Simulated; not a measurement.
## The stack of 1T-HfO2 under 2H-MoS2, upper layer turned by 180° between two gates

Aim: screening and gap of the neutral stack of 1T-HfO2 under 2H-MoS2, upper layer turned by 180° between oppositely charged gates.

Method: plane-wave DFT, LDA, built-in PAW.

## 1. Starting point

The cell holds 6 atoms: 2 O, 1 Hf, 2 S and 1 Mo. Cell: a = 3.210 Å, b = 3.210 Å, c = 48.431 Å, α = 90.0°, β = 90.0°, γ = 120.0°. Regions: layer 1: 1T-HfO2, 3 atoms (2 O and 1 Hf); layer 2: 2H-MoS2, 3 atoms (2 S and 1 Mo). Vacuum lies along c.

## 2. Relaxing the slab

The starting cell is a guess, so the in-plane lattice and the atoms are relaxed first, with the slab cut off from its images along the normal.

Contents of input.yaml:

```yaml
crystal:
  lattice:
    - [3.21, 0.0, 0.0]
    - [-1.605, 2.7799415461, 0.0]
    - [0.0, 0.0, 48.4311886125]
  atoms:
    - { symbol: O, position: [0.6666666667, 0.3333333333, 0.4098598562] }
    - { symbol: Hf, position: [0.0, 0.0, 0.4358616016] }
    - { symbol: O, position: [0.3333333333, 0.6666666667, 0.4618633471] }
    - { symbol: S, position: [0.0, 0.0, 0.5227745096] }
    - { symbol: Mo, position: [0.3333333333, 0.6666666667, 0.5564573267] }
    - { symbol: S, position: [0.0, 0.0, 0.5901401438] }
  periodic: [true, true, false]
kpoints:
  mp_grid: { grid: [12, 12, 1] }
hamiltonian:
  xc: lda
scf:
  occupations: { method: fermi_dirac, width: 0.05 }
  convergence: { dr2_threshold: 1.0e-09 }
relax:
  f_tol: 0.004
  max_steps: 90
  cell: {}
output:
  write_potential: true
  write_density: true
  volumetric_format: npy
```

Started as:

```bash
$ dft run input.yaml --threads 4 --pin off --max-ram 6144MiB --backend cpu --events-out ev --progress --plain --runs-dir out
```

Numbers of over 12 decimals in the logs are rounded to 6 here.

The log of the run:

```text
Warning: relax.cell: scf.convergence.dr2_threshold = 1e-9 eV is looser than the 1.71009633585e-10 eV advised for a relaxation that steers and ends on the stress (1e-10 eV for each atom of the cell: 6, times the square of relax.cell.stress_2d_tol = 0.05 N/m over 18.7 Å (the atoms' height at the walk's start and 5 Å past either face), 2.669e-2 GPa, over a crystal's default 0.05). What an SCF threshold leaves in a stress goes as its square root, and in the free energy as the threshold itself, and one threshold admits the most on a small cell: [figures from the program's tests cut] Set scf.convergence.dr2_threshold to 1.71009633585e-10 eV or tighter. [rest of the remark cut]
Engine: dft, x86_64-unknown-linux-gnu
Pseudopotentials: kind: paw
Pseudopotential: O, paw, valence charge 6, recommended cutoff 420 eV (normal), O.paw
Pseudopotential: Hf, paw, valence charge 26, recommended cutoff 420 eV (normal), Hf.paw
Pseudopotential: S, paw, valence charge 6, recommended cutoff 420 eV (normal), S.paw
Pseudopotential: Mo, paw, valence charge 14, recommended cutoff 420 eV (normal), Mo.paw
Functional definition: SPW92
  exchange = slater_x
  correlation = pw_c
Crystal: 6 atoms, lattice volume = 432.181 Å³
Basis set: ecut = 420 eV, 8597 PW (Γ)
Bands: 39, of which v1, the nominal top of the filled ones, is band 32 counted from 1 (31 counted from 0)
Symmetry: 6 space group operations
Space group: P3m1 (ITA 156), of the structure as read, at distance tolerance 7.6e-5 Å
k-points: 19 of 144 (time reversal used)
Non-local potential: O, projectors of the file, l = 0: 2, l = 1: 2, l = 2: 1
Non-local potential: Hf, projectors of the file, l = 0: 3, l = 1: 2, l = 2: 2, l = 3: 3
Non-local potential: S, projectors of the file, l = 0: 2, l = 1: 2, l = 2: 2
Non-local potential: Mo, projectors of the file, l = 0: 3, l = 1: 2, l = 2: 2, l = 3: 1
PAW form: soft (Blöchl's): semilocal exchange-correlation on the pseudo side does not see the compensation charge
PAW frozen core: O, regenerated for the run's functional, and the local potential with it (the file was generated under x = pbe(κ = 0.804, μ = 0.219515), c = pbe(β = 0.066725))
PAW frozen core: Hf, regenerated for the run's functional, and the local potential with it (the file was generated under x = pbe(κ = 0.804, μ = 0.219515), c = pbe(β = 0.066725))
PAW frozen core: S, regenerated for the run's functional, and the local potential with it (the file was generated under x = pbe(κ = 0.804, μ = 0.219515), c = pbe(β = 0.066725))
PAW frozen core: Mo, regenerated for the run's functional, and the local potential with it (the file was generated under x = pbe(κ = 0.804, μ = 0.219515), c = pbe(β = 0.066725))
PAW one-centre angular grid: O, 110 points (default); XC on 64 Gauss nodes
PAW one-centre angular grid: Hf, 590 points (default); XC on 64 Gauss nodes
PAW one-centre angular grid: S, 110 points (default); XC on 64 Gauss nodes
PAW one-centre angular grid: Mo, 590 points (default); XC on 64 Gauss nodes
Initial density: superposition of atomic densities (neutral atoms: chi_scale 0, normalization atom), corrected by the library's trained network
Initial wavefunctions: pseudopotential atomic-orbital guess
Functional: x = slater, c = lda
SCF iter   1: F=—  HF=-23175.251890 eV  |F-HF|=—  |Δ(HF+E_count)|=         —  Δρ=8.11e-3  dr2=5.78e-1  ethr=1.77e-3  ⟨swp⟩=15.3  Hψ=5286  notcnv=0
preconditioner: auto → Resta (q_TF=auto, 1.984 Å⁻¹)  ε∞=2.4  [insulator: Δε(μ)=1.696 eV  Ē_g=10.561 eV  σ=0.050 eV  W_gap=1.00  n_scr=30 (ndim 8)  ℏωp=12.4 eV  f_vac=0.754  D(μ)=0.00/eV (n_scr^D=0)  ε∞_Penn≈2.4  vacuum switching on, ρ_ref=8.1e-3 e/Å³]
SCF iter   2: F=—  HF=-23175.235745 eV  |F-HF|=—  |Δ(HF+E_count)|=   1.61e-2  Δρ=7.56e-3  dr2=7.44e-1  ethr=9.03e-4  ⟨swp⟩=4.0  Hψ=1849  notcnv=0  defer=25
preconditioner: auto → LDOS  [insulator: Δε(μ)=0.313 eV  Ē_g=10.926 eV  σ=0.050 eV  W_gap=0.91  n_scr=30 (ndim 8)  ℏωp=12.4 eV  f_vac=0.754  D(μ)=0.08/eV (n_scr^D=2)  ε∞_Penn≈2.3  β→1.0]
SCF iter   3: F=—  HF=-23175.162626 eV  |F-HF|=—  |Δ(HF+E_count)|=   7.31e-2  Δρ=3.03e-3  dr2=2.03e-1  ethr=9.03e-4  ⟨swp⟩=3.8  Hψ=1239  notcnv=0  defer=27
SCF iter   4: F=—  HF=-23175.151148 eV  |F-HF|=—  |Δ(HF+E_count)|=   1.15e-2  Δρ=1.90e-3  dr2=3.68e-2  ethr=3.17e-4  ⟨swp⟩=3.8  Hψ=1459  notcnv=0  defer=31
SCF iter   5: F=—  HF=-23175.147400 eV  |F-HF|=—  |Δ(HF+E_count)|=   3.75e-3  Δρ=1.18e-3  dr2=1.88e-2  ethr=5.75e-5  ⟨swp⟩=3.1  Hψ=1382  notcnv=0  defer=28
SCF iter   6: F=—  HF=-23175.145357 eV  |F-HF|=—  |Δ(HF+E_count)|=   2.04e-3  Δρ=2.89e-4  dr2=9.50e-4  ethr=2.93e-5  ⟨swp⟩=2.7  Hψ=1102  notcnv=0  defer=25
SCF iter   7: F=—  HF=-23175.145509 eV  |F-HF|=—  |Δ(HF+E_count)|=   1.52e-4  Δρ=2.57e-4  dr2=1.07e-3  ethr=1.48e-6  ⟨swp⟩=3.3  Hψ=1624  notcnv=0  defer=25
SCF iter   8: F=—  HF=-23175.145355 eV  |F-HF|=—  |Δ(HF+E_count)|=   1.54e-4  Δρ=1.20e-4  dr2=1.86e-4  ethr=1.48e-6  ⟨swp⟩=2.3  Hψ=922  notcnv=0  defer=25
SCF iter   9: F=—  HF=-23175.145343 eV  |F-HF|=—  |Δ(HF+E_count)|=   1.28e-5  Δρ=5.88e-5  dr2=5.03e-5  ethr=2.91e-7  ⟨swp⟩=2.9  Hψ=1397  notcnv=0  defer=25
SCF iter  10: F=—  HF=-23175.145335 eV  |F-HF|=—  |Δ(HF+E_count)|=   7.20e-6  Δρ=2.46e-5  dr2=4.06e-6  ethr=7.86e-8  ⟨swp⟩=3.2  Hψ=1227  notcnv=0  defer=24
SCF iter  11: F=—  HF=-23175.145348 eV  |F-HF|=—  |Δ(HF+E_count)|=   1.21e-5  Δρ=6.94e-6  dr2=4.83e-7  ethr=6.35e-9  ⟨swp⟩=3.4  Hψ=1692  notcnv=0  defer=24
SCF iter  12: F=—  HF=-23175.145348 eV  |F-HF|=—  |Δ(HF+E_count)|=   3.91e-8  Δρ=3.76e-6  dr2=8.60e-8  ethr=7.54e-10  ⟨swp⟩=3.3  Hψ=1412  notcnv=0  defer=24
SCF iter  13: F=—  HF=-23175.145347 eV  |F-HF|=—  |Δ(HF+E_count)|=   9.30e-9  Δρ=1.06e-6  dr2=8.36e-9  ethr=1.34e-10  ⟨swp⟩=3.5  Hψ=1486  notcnv=0  defer=24
SCF iter  14: F=—  HF=-23175.145347 eV  |F-HF|=—  |Δ(HF+E_count)|=  9.50e-10  Δρ=2.98e-7  dr2=1.13e-9  ethr=1.31e-11  ⟨swp⟩=3.1  Hψ=1755  notcnv=0  defer=24
SCF iter  15: F=-23175.145347 eV  HF=-23175.145347 eV  |F-HF|=9.09e-11  |Δ(HF+E_count)|=  6.18e-11  Δρ=1.24e-7  dr2=2.61e-10  ethr=1.56e-12  ⟨swp⟩=11.9  Hψ=6015  notcnv=0
SCF 1 converged in 15 iterations: F = -23175.145347 eV  dr2 = 2.61e-10
  greatest PAW one-centre occupation: 0.999 electrons in one spin orbital (limit 2), on the Mo atom at site 4 (counted from 0), in its partial waves of l = 0
relax step   1: F+E_penalty+E_count = -23175.14534749 eV  Δ(F+E_penalty+E_count) = +0.000e0 eV  max|allowed force component| = 4.617e0 eV/Å  Δτ_max = 0.0000 Å  P = -17.800 N/m  Ω = 432.181 Å³  fix = [c, alpha, beta]  reactions: c +0.000 N/m  (15 SCF iters, accepted)
Crystal: 6 atoms, lattice volume = 427.449 Å³
[...]
relax step   6: F+E_penalty+E_count = -23176.98231921 eV  Δ(F+E_penalty+E_count) = -4.963e-3 eV  max|allowed force component| = 1.783e-2 eV/Å  Δτ_max = 0.0576 Å  P = -0.086 N/m  Ω = 421.051 Å³  energy of the carried Pulay correction = +6.213e-3 eV  fix = [c, alpha, beta]  reactions: c -0.000 N/m  (14 SCF iters, accepted)
relax step   7: F+E_penalty+E_count = -23176.98246431 eV  Δ(F+E_penalty+E_count) = -1.451e-4 eV  max|allowed force component| = 5.035e-2 eV/Å  Δτ_max = 0.0093 Å  P = +0.012 N/m  Ω = 421.023 Å³  energy of the carried Pulay correction = +6.230e-3 eV  fix = [c, alpha, beta]  reactions: c +0.000 N/m  (10 SCF iters, accepted)
relax step   8: F+E_penalty+E_count = -23176.98286085 eV  Δ(F+E_penalty+E_count) = -3.965e-4 eV  max|allowed force component| = 8.534e-3 eV/Å  Δτ_max = 0.0253 Å  P = +0.040 N/m  Ω = 420.972 Å³  energy of the carried Pulay correction = +6.258e-3 eV  fix = [c, alpha, beta]  reactions: c +0.000 N/m  (11 SCF iters, accepted)
relax step   9: F+E_penalty+E_count = -23176.98285157 eV  Δ(F+E_penalty+E_count) = +9.283e-6 eV  max|allowed force component| = 8.991e-4 eV/Å  Δτ_max = 0.0033 Å  P = +0.013 N/m  Ω = 421.023 Å³  energy of the carried Pulay correction = +6.229e-3 eV  fix = [c, alpha, beta]  reactions: c +0.000 N/m  (9 SCF iters, accepted)
relax step  10: F+E_penalty+E_count = -23176.97766919 eV  Δ(F+E_penalty+E_count) = +5.182e-3 eV  max|allowed force component| = 1.709e-3 eV/Å  Δτ_max = 0.0000 Å  P = -0.115 N/m  Ω = 421.023 Å³  fix = [c, alpha, beta]  reactions: c -0.000 N/m  stress off target by 1.15e-1 N/m on what of the cell is left free  SCF on the basis re-selected at this cell (its energy is not comparable with the rows above)  (7 SCF iters)
relax step  11: F+E_penalty+E_count = -23176.97784565 eV  Δ(F+E_penalty+E_count) = -1.765e-4 eV  max|allowed force component| = 4.877e-3 eV/Å  Δτ_max = 0.0035 Å  P = -0.003 N/m  Ω = 420.737 Å³  energy of the carried Pulay correction = +1.562e-4 eV  fix = [c, alpha, beta]  reactions: c -0.000 N/m  (9 SCF iters, accepted)
relax step  12: F+E_penalty+E_count = -23176.97783291 eV  Δ(F+E_penalty+E_count) = +1.274e-5 eV  max|allowed force component| = 1.073e-4 eV/Å  Δτ_max = 0.0005 Å  P = +0.000 N/m  Ω = 420.763 Å³  energy of the carried Pulay correction = +1.421e-4 eV  fix = [c, alpha, beta]  reactions: c +0.000 N/m  (6 SCF iters, accepted)
iter 1 solved again at ethr=1.71e-7 eV; its pass at ethr=3.10e-3 eV (dr2=1.09e-4 eV) is discarded
SCF iter   1: F=—  HF=-23176.977687 eV  |F-HF|=—  |Δ(HF+E_count)|=         —  Δρ=2.35e-6  dr2=9.14e-9  ethr=1.71e-7  ⟨swp⟩=6.7  Hψ=9643  notcnv=0
eigensolver tolerance schedule: the retry pair's looser diagonalisation over-reported the residual by 11952.61 of it (diagonalisation noise at 1.93 of the residual, at the tolerance the schedule requests for it); recorded, not acted on — ethr = c·dr2/N_el stays at c = 1.0e-1
SCF iter   2: F=—  HF=-23176.977693 eV  |F-HF|=—  |Δ(HF+E_count)|=   6.19e-6  Δρ=1.33e-6  dr2=1.19e-8  ethr=1.43e-11  ⟨swp⟩=6.9  Hψ=3496  notcnv=0
SCF iter   3: F=—  HF=-23176.977693 eV  |F-HF|=—  |Δ(HF+E_count)|=   1.73e-9  Δρ=8.59e-7  dr2=1.46e-9  ethr=1.43e-11  ⟨swp⟩=2.9  Hψ=1098  notcnv=0
SCF iter   4: F=-23176.977693 eV  HF=-23176.977693 eV  |F-HF|=5.42e-10  |Δ(HF+E_count)|=  1.56e-10  Δρ=4.14e-7  dr2=7.32e-10  ethr=1.56e-12  ⟨swp⟩=19.3  Hψ=7424  notcnv=0
SCF 13 converged in 4 iterations: F = -23176.977693 eV  dr2 = 7.32e-10
relax step  13: F+E_penalty+E_count = -23176.97769326 eV  Δ(F+E_penalty+E_count) = +1.396e-4 eV  max|allowed force component| = 1.059e-4 eV/Å  Δτ_max = 0.0000 Å  P = -0.001 N/m  Ω = 420.763 Å³  fix = [c, alpha, beta]  reactions: c -0.000 N/m  stress off target by 1.31e-3 N/m on what of the cell is left free  SCF on the basis re-selected at this cell (its energy is not comparable with the rows above)  (4 SCF iters)
basis re-selected at this cell: Δ(F+E_penalty+E_count) = +1.396e-4 eV, ΔP = -0.002 N/m vs the last step (what re-selecting the basis moved, of the pressure what is left beyond the Pulay correction that the steps carried, after the strain that the cell walked since its last selection, with what the two solves' SCF thresholds leave and, on support functions, any second-order correction that the steps lacked; it is no m [...]
WARN: The output density's exchange-correlation potential varies sharply where the density is thin. Do not read a vacuum level from v_tot or v_xc, or from such a field of the output density. On a cell that repeats whose density bears no net charge and no dipole along the vacuum's axis use v_es (v_loc + v_h of the components); under efield.dipole_correction with no amplitude use v_es + v_field, which holds any externa [...]
SCF converged after 4 iterations
Free energy (F): -23176.977693 eV
Harris-Foulkes:  -23176.977693 eV  (|F-HF|=5.42e-10)
Internal energy: -23176.977693 eV  (E = F + TS)
E sigma→0 (E₀):  -23176.977693 eV
Entropy (-TS):   -0.000000 eV (-0.000 meV/atom)
Fermi energy:    -5.371885 eV
--- Per-component energies (eV) ---
  E_band       = -1408.949334
  E_kinetic    = 1431.006052
  E_local      = -394427.533348  (includes V_loc(G=0)·N_el)
  E_nonlocal   = -924.432758
  E_hartree    = 196094.389189
  E_xc         = -818.883679
  E_vxc        = -859.006639  (∫ρ·V_xc dr)
  E_paw        = -11207.735545  (= ΣΔE_a)
  E_vpaw       = 1182.233424  (= ΣTr[D̂ρ^β])
  E_aug_tail   = 0.005068  (compensation charges beyond the density's cutoff)
  E_ewald      = 186672.777031
  E_core_change = 3.430297  (= ΣΔE_core)
  E_smearing   = -0.000000  (= −TS)
  E_closure    = -0.000000  (closes the sum)
  Σ components = -23176.977693   (vs F -23176.977693, Δ=0.00e0)
--- Forces (eV/Å), atoms counted from 1 ---
  atom   1  O      0.00000000    -0.00000000    -0.00014770
  atom   2  Hf    -0.00000000     0.00000000    -0.00030327
  atom   3  O     -0.00000000     0.00000000    -0.00020930
  atom   4  S      0.00000000    -0.00000000    -0.00034687
  atom   5  Mo     0.00000000    -0.00000000    -0.00016426
  atom   6  S     -0.00000000    -0.00000000    -0.00027468
  max |Σ_I F_I| component: 1.45e-3 eV/Å
--- 2D stress c σ (N/m, compression-positive) ---
       -0.001312       0.000000       0.000000
        0.000000      -0.001312      -0.000000
        0.000000      -0.000000      -0.000000
  P = ½ c Tr σ = -0.0013 N/m
--- Band table (eV; the first three rows and the last of 19) ---
  k-point 0: bands = [... 28 lower, -7.8526, -7.8526, -7.7129, -6.1238, -3.4539, -3.4539, -3.1379, -3.1379, ... 3 higher]
  k-point 1: bands = [... 28 lower, -8.3342, -8.0187, -7.3106, -6.1915, -3.5890, -3.4002, -3.2681, -3.2440, ... 3 higher]
  k-point 2: bands = [... 28 lower, -8.4832, -8.4095, -7.2028, -6.4815, -3.8361, -3.6346, -3.5339, -3.0511, ... 3 higher]
  k-point 18: bands = [... 28 lower, -8.9738, -8.9268, -8.2801, -6.3142, -4.6325, -3.1707, -3.1541, -2.4701, ... 3 higher]
  the weakly bound empty levels are not read free of the cell's end (no_gap_told)
--- Relaxed structure (11 steps of the walk, 10 accepted, 2 SCFs on fresh bases) ---
  F+E_penalty+E_count = -23176.97769326 eV   max|allowed force component| = 1.059e-4 eV/Å   (the final SCF, on the basis selected at the relaxed cell)
  cell:  # Å, volume = 420.7626 Å³
    - [3.167311, 0.0, 0]
    - [-1.583655, 2.742971, 0]
    - [0, 0, 48.4311886125]
  atoms:
    - { symbol: O, position: [0.666667, 0.333333, 0.422323] }
    - { symbol: Hf, position: [-1.2335811384541446e-17, -2.77555756156229e-17, 0.442335] }
    - { symbol: O, position: [0.333333, 0.666667, 0.462232] }
    - { symbol: S, position: [-1.2335811384544429e-17, -2.7755575615628864e-17, 0.518310] }
    - { symbol: Mo, position: [0.333333, 0.666667, 0.550016] }
    - { symbol: S, position: [-1.2335811384544426e-17, -2.7755575615628864e-17, 0.581741] }
```

Wall time 41 s (4 threads of AMD EPYC 9R45 (Zen 5), shared host); peak memory 0.94 GiB.

Step by step:

```
step  energy less that of the first step (eV)  largest force component (eV/Å)  volume (Å³)
   1                                   0.0000                          4.6174       432.18
   2                                  -1.5452                          1.9164       427.45
   3                                  -1.7623                          0.9085       412.46
   4                                  -1.8320                          0.0873       421.52
   5                                  -1.8268                          0.2309       420.99
   6                                  -1.8370                          0.0178       421.05
   7                                  -1.8371                          0.0504       421.02
   8                                  -1.8375                          0.0085       420.97
   9                                  -1.8375                          0.0009       421.02
 10*                                  -1.8323                          0.0017       421.02
  11                                  -1.8325                          0.0049       420.74
  12                                  -1.8325                          0.0001       420.76
 13*                                  -1.8323                          0.0001       420.76
```

Relaxation steps marked * repeat the geometry before them on a plane-wave basis chosen anew for their cell, so energy and pressure can jump there. Relaxation step 5 was tried and not accepted.

The run keeps the 6 symmetry operations that it works with, so distortions that break them were not tested.

```csv
cell as run,before,after,change
a (Å),3.210,3.167,-1.3 %
b (Å),3.210,3.167,-1.3 %
```

The atoms that moved most (Å, along periodic axes as changes of fractional coordinates times the final cell, across vacuum about the mean position):

| atom | dx | dy | dz | length |
| --- | --- | --- | --- | --- |
| O1 | 0.000 | 0.000 | 0.604 | 0.604 |
| S6 | 0.000 | 0.000 | -0.407 | 0.407 |
| Hf2 | 0.000 | 0.000 | 0.314 | 0.314 |
| Mo5 | 0.000 | 0.000 | -0.312 | 0.312 |
| S4 | 0.000 | 0.000 | -0.216 | 0.216 |
| O3 | 0.000 | 0.000 | 0.018 | 0.018 |

Final coordinates:

```xyz
6
Lattice="3.1673 0.0000 0.0000 -1.5837 2.7430 0.0000 0.0000 0.0000 48.4312" Properties=species:S:1:pos:R:3
O     1.5837    0.9143   20.4536
Hf    0.0000    0.0000   21.4228
O     0.0000    1.8286   22.3864
S     0.0000    0.0000   25.1024
Mo    0.0000    1.8286   26.6379
S     0.0000    0.0000   28.1744
```

The lattice constant a goes from 3.210 to 3.167 Å.

(Continued in part 2 of 3.)

[Logs are printed without paths, hosts, clocks, repeated set-up lines and the standing remarks that a program may print on its own settings, such as how far it seeks lower states.]

[Hosts, paths, dates, database ids (printed as entryN), source tags and the programs' standing remarks are cut or masked in the printed files.]

[Maps of the electrostatic potential energy from the program leave out the sawtooth potential of an applied field or a dipole correction, so their vacuum need not be flat; planar profiles and work functions include it.]
